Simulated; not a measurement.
# Pd(100) / 1 layer Pt(100) / Pd(100): conductance against the smearing width

A convergence study of Pd(100) / 1 layer Pt(100) / Pd(100) over the smearing width.

Program: an electronic-structure code. Level of theory: plane-wave DFT, PBE, PAW files; ballistic transport by layer matching (Landauer), zero bias. Results are calculated unless marked as measured.

## Step 1: The starting structure

The cell holds 10 atoms: 9 Pd and 1 Pt. Its edges and angles: a = 2.751 Å, b = 2.751 Å, c = 19.497 Å, α = 90.0°, β = 90.0°, γ = 90.0°. It derives from Pd and Pt. Regions: lead, 9 atoms (9 Pd); films, 1 atom (1 Pt). The structure is stacked along c, and the current runs across the ab planes.

Structure file:

```cif
data_structure
_symmetry_space_group_name_H-M 'P 1'
_symmetry_Int_Tables_number 1
_cell_length_a 2.7505
_cell_length_b 2.7505
_cell_length_c 19.4974
_cell_angle_alpha 90.000
_cell_angle_beta 90.000
_cell_angle_gamma 90.000
_cell_volume 147.50
loop_
_atom_site_label
_atom_site_type_symbol
_atom_site_fract_x
_atom_site_fract_y
_atom_site_fract_z
_atom_site_occupancy
Pd1 Pd 0.00000 0.00000 0.04988 1
Pd2 Pd 0.50000 0.50000 0.14963 1
Pd3 Pd 0.00000 0.00000 0.24938 1
Pd4 Pd 0.50000 0.50000 0.34913 1
Pt5 Pt 0.00000 0.00000 0.45012 1
Pd6 Pd 0.50000 0.50000 0.55112 1
Pd7 Pd 0.00000 0.00000 0.65087 1
Pd8 Pd 0.50000 0.50000 0.75062 1
Pd9 Pd 0.00000 0.00000 0.85037 1
Pd10 Pd 0.50000 0.50000 0.95012 1
```

## Step 2: Rung 1

This rung of a ladder sets the smearing width to 0.4 eV, coarser than advised. Energies from -0.27 to 0.27 eV in steps of 0.036 eV cover the slope of the Fermi function at 300 K, so the program can form a conductance.

Contents of input.yaml:

```yaml
crystal:
  lattice:
    - [2.7505039575, 0.0, 0.0]
    - [0.0, 2.7505039575, 0.0]
    - [0.0, 0.0, 19.4973959618]
  atoms:
    - { symbol: Pd, position: [0.0, 0.0, 0.0498758912] }
    - { symbol: Pd, position: [0.5, 0.5, 0.1496276737] }
    - { symbol: Pd, position: [0.0, 0.0, 0.2493794561] }
    - { symbol: Pd, position: [0.5, 0.5, 0.3491312385] }
    - { symbol: Pt, position: [0.0, 0.0, 0.4501241088] }
    - { symbol: Pd, position: [0.5, 0.5, 0.551116979] }
    - { symbol: Pd, position: [0.0, 0.0, 0.6508687615] }
    - { symbol: Pd, position: [0.5, 0.5, 0.7506205439] }
    - { symbol: Pd, position: [0.0, 0.0, 0.8503723263] }
    - { symbol: Pd, position: [0.5, 0.5, 0.9501241088] }
kpoints:
  mp_grid: { grid: [11, 11, 2] }
hamiltonian:
  xc: pbe
scf:
  occupations: { method: fermi_dirac, width: 0.4 }
output:
  transmission:
    leads: [[0, 1]]
    kmesh: [18, 18]
    e_range: [-0.27, 0.27]
    de: 0.036
```

Started as:

```sh
> dft run input.yaml --threads 4 --pin off --max-ram 8192MiB --backend cpu --events-out ev --progress --plain --runs-dir out
```

Numbers of over 12 decimals in the logs are rounded to 6 here.

The log of the run:

```text
band count auto-derived: 117 (N_el = 180.0; filled up to band 90; 108 by the electrons, moments and atoms)
Engine: dft, aarch64-unknown-linux-gnu
Pseudopotentials: kind: paw
Pseudopotential: Pd, paw, valence charge 18, recommended cutoff 420 eV (normal), Pd.paw
Pseudopotential: Pt, paw, valence charge 18, recommended cutoff 420 eV (normal), Pt.paw
Functional definition: PBE
  parameter kappa = 0.804
  parameter beta = 0.066725
  exchange = pbe_x(kappa = kappa, mu = beta*pi^2/3)
  correlation = pbe_c(beta = beta)
Crystal: 10 atoms, lattice volume = 147.503 Å³
Basis set: ecut = 420 eV, 2949 PW (Γ)
Bands: 117, of which v1, the nominal top of the filled ones, is band 90 counted from 1 (89 counted from 0)
Symmetry: 16 space group operations
Space group: P4/mmm (ITA 123), of the structure as read, at distance tolerance 5.3e-5 Å
k-points: 42 of 242
Non-local potential: Pd, projectors of the file, l = 0: 2, l = 1: 2, l = 2: 2, l = 3: 1
Non-local potential: Pt, projectors of the file, l = 0: 3, l = 1: 2, l = 2: 2, l = 3: 1
PAW form: soft (Blöchl's): semilocal exchange-correlation on the pseudo side does not see the compensation charge
PAW one-centre angular grid: Pd, 590 points (default); XC on 64 Gauss nodes
PAW one-centre angular grid: Pt, 590 points (default); XC on 64 Gauss nodes
Initial density: superposition of atomic densities (neutral atoms: chi_scale 0, normalization atom), corrected by the library's trained network
Initial wavefunctions: pseudopotential atomic-orbital guess
Functional: x = pbe(κ = 0.804, μ = 0.219515), c = pbe(β = 0.066725)
SCF iter   1: F=—  HF=-75282.041975 eV  |F-HF|=—  |Δ(HF+E_count)|=         —  Δρ=6.15e-3  dr2=2.50e-1  ethr=1.77e-3  ⟨swp⟩=5.3  Hψ=16955  notcnv=0  defer=27
preconditioner: auto → Kerker (q_TF=auto, 2.820 Å⁻¹)  [metal: Δε(μ)=0.002 eV  Ē_g=12.034 eV  σ=0.400 eV  W_gap=0.00  n_scr=60 (ndim 8)  ℏωp=30.6 eV  f_vac=0.000  D(μ)=10.67/eV (n_scr^D=134)]
SCF iter   2: F=—  HF=-75282.042946 eV  |F-HF|=—  |Δ(HF+E_count)|=   9.71e-4  Δρ=3.22e-3  dr2=1.08e-1  ethr=1.39e-4  ⟨swp⟩=1.0  Hψ=5670  notcnv=0  defer=27
SCF iter   3: F=—  HF=-75282.042201 eV  |F-HF|=—  |Δ(HF+E_count)|=   7.45e-4  Δρ=4.37e-4  dr2=8.63e-3  ethr=6.02e-5  ⟨swp⟩=1.0  Hψ=4710  notcnv=0  defer=27
SCF iter   4: F=—  HF=-75282.042081 eV  |F-HF|=—  |Δ(HF+E_count)|=   1.20e-4  Δρ=2.12e-4  dr2=5.97e-4  ethr=4.80e-6  ⟨swp⟩=1.0  Hψ=4710  notcnv=0  defer=27
SCF iter   5: F=—  HF=-75282.042069 eV  |F-HF|=—  |Δ(HF+E_count)|=   1.20e-5  Δρ=5.30e-5  dr2=4.61e-5  ethr=3.32e-7  ⟨swp⟩=1.0  Hψ=4710  notcnv=0  defer=27
SCF iter   6: F=—  HF=-75282.042063 eV  |F-HF|=—  |Δ(HF+E_count)|=   6.37e-6  Δρ=1.46e-5  dr2=4.81e-7  ethr=2.56e-8  ⟨swp⟩=1.0  Hψ=4710  notcnv=0  defer=27
SCF iter   7: F=—  HF=-75282.042063 eV  |F-HF|=—  |Δ(HF+E_count)|=   2.31e-8  Δρ=4.12e-6  dr2=1.75e-7  ethr=5.56e-11  ⟨swp⟩=9.2  Hψ=15685  notcnv=0
SCF iter   8: F=-75282.042063 eV  HF=-75282.042063 eV  |F-HF|=1.09e-8  |Δ(HF+E_count)|=  1.46e-11  Δρ=1.43e-6  dr2=1.21e-8  ethr=5.56e-11  ⟨swp⟩=2.0  Hψ=8052  notcnv=0
SCF 1 converged in 8 iterations: F = -75282.042063 eV  dr2 = 1.21e-8
  greatest PAW one-centre occupation: 1.000 electrons in one spin orbital (limit 2), on the Pt atom at site 4 (counted from 0), in its partial waves of l = 0
transmission: 184 of 1815 steps passed
transmission: 363 of 1815 steps passed
[...]
transmission: 1815 of 1815 steps passed
SCF converged after 8 iterations
Free energy (F): -75282.042063 eV
Harris-Foulkes:  -75282.042063 eV  (|F-HF|=1.09e-8)
Internal energy: -75276.479023 eV  (E = F + TS)
E sigma→0 (E₀):  -75279.260543 eV
Entropy (-TS):   -5.563040 eV (-556.304 meV/atom)
Fermi energy:    20.495444 eV
--- Per-component energies (eV) ---
  E_band       = -1346.651409
  E_kinetic    = 5264.516056
  E_local      = -17172.000450  (includes V_loc(G=0)·N_el)
  E_nonlocal   = 2154.381899
  E_hartree    = 6934.736408
  E_xc         = -1782.260311
  E_vxc        = -2210.824640  (∫ρ·V_xc dr)
  E_paw        = -43205.512311  (= ΣΔE_a)
  E_vpaw       = -3252.198334  (= ΣTr[D̂ρ^β])
  E_aug_tail   = 0.002314  (compensation charges beyond the density's cutoff)
  E_ewald      = -27470.342625
  E_smearing   = -5.563040  (= −TS)
  E_closure    = 0.000000  (closes the sum)
  Σ components = -75282.042063   (vs F -75282.042063, Δ=0.00e0)
--- Band table (eV; the first three rows and the last of 42) ---
  k-point 0: bands = [... 86 lower, 19.6771, 19.7704, 20.0098, 20.0530, 20.0530, 20.0832, 20.1322, 20.1322, ... 23 higher]
  k-point 1: bands = [... 86 lower, 19.6740, 19.6740, 19.8585, 19.9471, 20.1102, 20.1120, 20.1379, 20.2326, ... 23 higher]
  k-point 2: bands = [... 86 lower, 19.6547, 19.6657, 19.8634, 19.8898, 19.9066, 19.9439, 20.0414, 20.0644, ... 23 higher]
  k-point 41: bands = [... 86 lower, 20.4093, 20.4225, 20.4514, 21.0083, 23.3074, 23.5908, 24.2340, 24.4284, ... 23 higher]
--- Transmission ---
  basis      : 69 plane waves across, 33 finite elements along
  points     : 55, standing for a mesh of 18 x 18
  filling    : by the input's occupations and mesh, since the crystals that have channels conduct as metals do. If one of these is a semiconductor, that mesh has misplaced its level
  energies   : 16 from -0.270000 to 0.270000 eV about the Fermi level, 0.036000 eV apart; the leads are filled to 0.000000 eV, and channels, transmission and decay are at 0.018000 eV
  crystal 0  : Pd1, at the sites [0, 1], period 1.9449 Å, over 17.50 Å; its Hamiltonian steps by up to 0.6 meV
    offset         : up to 0.0000 Å between an atom of the period and one for which it stands
    filled         : the energies don't show the level at which it is neutral, so that its conductances can be far off (widen output.transmission.e_range or lay more layers, and without a second SCF fill by fermi_dirac at their temperature on more k-points)
    channels       : 6.450617e-1 a spin
    conductance    : 7.5011e14 S/m² at 300 K; may be off by some 0.0 % by where its bands' edges are placed, 12.8 % from the k-mesh
    slowest decay  : 0.0229 /Å at (0.5000, 0.5000)
  junction   : crystal 0 to crystal 0, -0.70 to 16.85 Å
    transmission   : 5.856943e-1 a spin
    conductance    : 6.6474e14 S/m² at 300 K (6.8790e14 on every other point, 6.6711e14 on every other energy)
    error estimate : 0.4 % from the energy spacing and 0.1 % from band edges of the leads and from resonances (wavevectors taken as independent; lower de), 11.8 % from the k-mesh, 0.5 % from the steps of its leads' Hamiltonians or their offsets (lay more layers)
    resistance     : 1.7126e-4 Ω µm² beyond half of each lead's own
```

It took 33 s on 4 threads of Arm Neoverse V2, shared host; peak memory 0.9 GiB.

The run finished; it serves as a test, and its numbers are not taken as the result.

## Step 3: Rung 2

This rung of a ladder sets the smearing width to 0.2 eV, coarser than advised.

Changes to input.yaml since step 2:

```diff
@@ -21,3 +21,3 @@
 scf:
-  occupations: { method: fermi_dirac, width: 0.4 }
+  occupations: { method: fermi_dirac, width: 0.2 }
 output:
```

The log of the run:

```text
[...]
Crystal: 10 atoms, lattice volume = 147.503 Å³
Basis set: ecut = 420 eV, 2949 PW (Γ)
Bands: 111, of which v1, the nominal top of the filled ones, is band 90 counted from 1 (89 counted from 0)
Symmetry: 16 space group operations
[...]
k-points: 42 of 242
[...]
SCF iter   1: F=—  HF=-75279.693022 eV  |F-HF|=—  |Δ(HF+E_count)|=         —  Δρ=4.13e-3  dr2=1.10e-1  ethr=1.77e-3  ⟨swp⟩=5.0  Hψ=16416  notcnv=0  defer=135
[...]
SCF iter   8: F=-75279.692798 eV  HF=-75279.692798 eV  |F-HF|=1.77e-8  |Δ(HF+E_count)|=  6.69e-10  Δρ=1.76e-6  dr2=1.89e-8  ethr=5.56e-11  ⟨swp⟩=2.0  Hψ=7927  notcnv=0
SCF 1 converged in 8 iterations: F = -75279.692798 eV  dr2 = 1.89e-8
[...]
transmission: 184 of 1815 steps passed
transmission: 363 of 1815 steps passed
[...]
transmission: 1815 of 1815 steps passed
SCF converged after 8 iterations
Free energy (F): -75279.692798 eV
[...]
Internal energy: -75277.796846 eV  (E = F + TS)
E sigma→0 (E₀):  -75278.744822 eV
Entropy (-TS):   -1.895952 eV (-189.595 meV/atom)
Fermi energy:    20.320486 eV
[...]
--- Band table (eV; the first three rows and the last of 42) ---
  k-point 0: bands = [... 86 lower, 19.6970, 19.7844, 20.0322, 20.0690, 20.0690, 20.0993, 20.1350, 20.1350, ... 17 higher]
  k-point 1: bands = [... 86 lower, 19.6796, 19.6796, 19.8788, 19.9621, 20.1148, 20.1335, 20.1429, 20.2205, ... 17 higher]
  k-point 2: bands = [... 86 lower, 19.6700, 19.6778, 19.8797, 19.9026, 19.9220, 19.9528, 20.0468, 20.0645, ... 17 higher]
  k-point 41: bands = [... 86 lower, 20.4282, 20.4404, 20.4622, 20.9626, 23.3021, 23.5985, 24.2283, 24.4364, ... 17 higher]
--- Transmission ---
  basis      : 69 plane waves across, 33 finite elements along
  points     : 55, standing for a mesh of 18 x 18
[...]
filled         : 99.1 meV over the level at which it is neutral
    channels       : 1.175926e0 a spin
[...]
slowest decay  : 0.0583 /Å at (0.4444, 0.0000)
  junction   : crystal 0 to crystal 0, -0.70 to 16.85 Å
    transmission   : 1.009803e0 a spin
[...]
resistance     : 1.3380e-4 Ω µm² beyond half of each lead's own
```

Run time: 36 s. Hardware: 4 threads; peak memory 0.87 GiB; 2.1 min of CPU time.

The run finished; it serves as a test, and its numbers are not taken as the result.

## Step 4: Rung 3

This rung of a ladder sets the smearing width to 0.1 eV.

Changes to input.yaml since step 3:

```diff
@@ -21,3 +21,3 @@
 scf:
-  occupations: { method: fermi_dirac, width: 0.2 }
+  occupations: { method: fermi_dirac, width: 0.1 }
 output:
```

The log of the run:

```text
[...]
Crystal: 10 atoms, lattice volume = 147.503 Å³
Basis set: ecut = 420 eV, 2949 PW (Γ)
Bands: 108, of which v1, the nominal top of the filled ones, is band 90 counted from 1 (89 counted from 0)
Symmetry: 16 space group operations
[...]
k-points: 42 of 242
[...]
SCF iter   1: F=—  HF=-75278.888739 eV  |F-HF|=—  |Δ(HF+E_count)|=         —  Δρ=4.66e-3  dr2=1.15e-1  ethr=1.77e-3  ⟨swp⟩=5.1  Hψ=15786  notcnv=0  defer=165
[...]
SCF iter   7: F=-75278.887083 eV  HF=-75278.887083 eV  |F-HF|=7.39e-8  |Δ(HF+E_count)|=   1.57e-9  Δρ=5.00e-6  dr2=8.97e-8  ethr=5.56e-11  ⟨swp⟩=6.6  Hψ=12580  notcnv=0
SCF 1 converged in 7 iterations: F = -75278.887083 eV  dr2 = 8.97e-8
[...]
transmission: 184 of 1815 steps passed
transmission: 363 of 1815 steps passed
[...]
transmission: 1815 of 1815 steps passed
SCF converged after 7 iterations
Free energy (F): -75278.887083 eV
[...]
Internal energy: -75278.250526 eV  (E = F + TS)
E sigma→0 (E₀):  -75278.568805 eV
Entropy (-TS):   -0.636557 eV (-63.656 meV/atom)
Fermi energy:    20.261088 eV
[...]
--- Band table (eV; the first three rows and the last of 42) ---
  k-point 0: bands = [... 86 lower, 19.7046, 19.7873, 20.0397, 20.0740, 20.0740, 20.1037, 20.1337, 20.1337, ... 14 higher]
  k-point 1: bands = [... 86 lower, 19.6803, 19.6803, 19.8852, 19.9665, 20.1155, 20.1414, 20.1447, 20.2161, ... 14 higher]
  k-point 2: bands = [... 86 lower, 19.6741, 19.6809, 19.8853, 19.9065, 19.9259, 19.9556, 20.0484, 20.0630, ... 14 higher]
  k-point 41: bands = [... 86 lower, 20.4331, 20.4450, 20.4639, 20.9399, 23.2999, 23.6002, 24.2257, 24.4381, ... 14 higher]
--- Transmission ---
  basis      : 69 plane waves across, 33 finite elements along
  points     : 55, standing for a mesh of 18 x 18
[...]
filled         : 34.9 meV over the level at which it is neutral
    channels       : 1.459877e0 a spin
[...]
slowest decay  : 0.0510 /Å at (0.5000, 0.0000)
  junction   : crystal 0 to crystal 0, -0.70 to 16.85 Å
    transmission   : 1.225702e0 a spin
[...]
resistance     : 1.1883e-4 Ω µm² beyond half of each lead's own
```

Wall time 38 s (4 threads); peak memory 0.85 GiB; 2.2 min of CPU time.

Numbers from this step:

| Property | Result |
| --- | --- |
| free energy | -75278.8871 eV |
| energy at zero smearing | -75278.5688 eV |
| Fermi energy | 20.26 eV |
| cell area | 7.565 Å² |
| step of the lead's potential | 3.8 meV |
| ballistic conductance of the lead | 1.58e15 S/m² |
| estimated errors of the lead's conductance | 0, 11.2, 11.6 % (band edges, k-mesh, distance from neutral) |
| lead conductance per cell | 1.540 G₀ |
| conductance of the junction | 1.33e15 S/m² |
| junction conductance per cell | 1.294 G₀ |
| estimated errors of the junction's conductance | 1.7, 0.7, 10.5, 3.7, 10.6 % (energy step, band edges, k-mesh, leads' steps, distance from neutral) |
| area resistance that the stack adds (contact term taken off, spin by spin) | 0.1188 fΩ m² |

Per spin. The transmission, zone mean by energy, zero at the Fermi level:

```csv
energy (eV),"transmission, zone mean"
-0.270,2.17
-0.234,2.17
-0.198,2.19
-0.162,1.98
-0.126,1.88
-0.090,1.63
-0.054,1.42
-0.018,1.39
0.018,1.23
0.054,1.08
0.090,1.01
0.126,0.869
0.162,0.846
0.198,0.828
0.234,0.669
0.270,0.575
```

The lead's potential steps by 3.8 meV from period to period, small in itself. The program estimates the junction's conductance to 10 % from the k-mesh, 11 % from the leads' distance from neutral and 3.7 % from their steps.

(Continued in part 2 of 2.)

[Logs are printed without paths, hosts, clocks, repeated set-up lines and the standing remarks that a program may print on its own settings, such as how far it seeks lower states.]

[Hosts, paths, dates, database ids (printed as entryN), source tags and the programs' standing remarks are cut or masked in the printed files.]
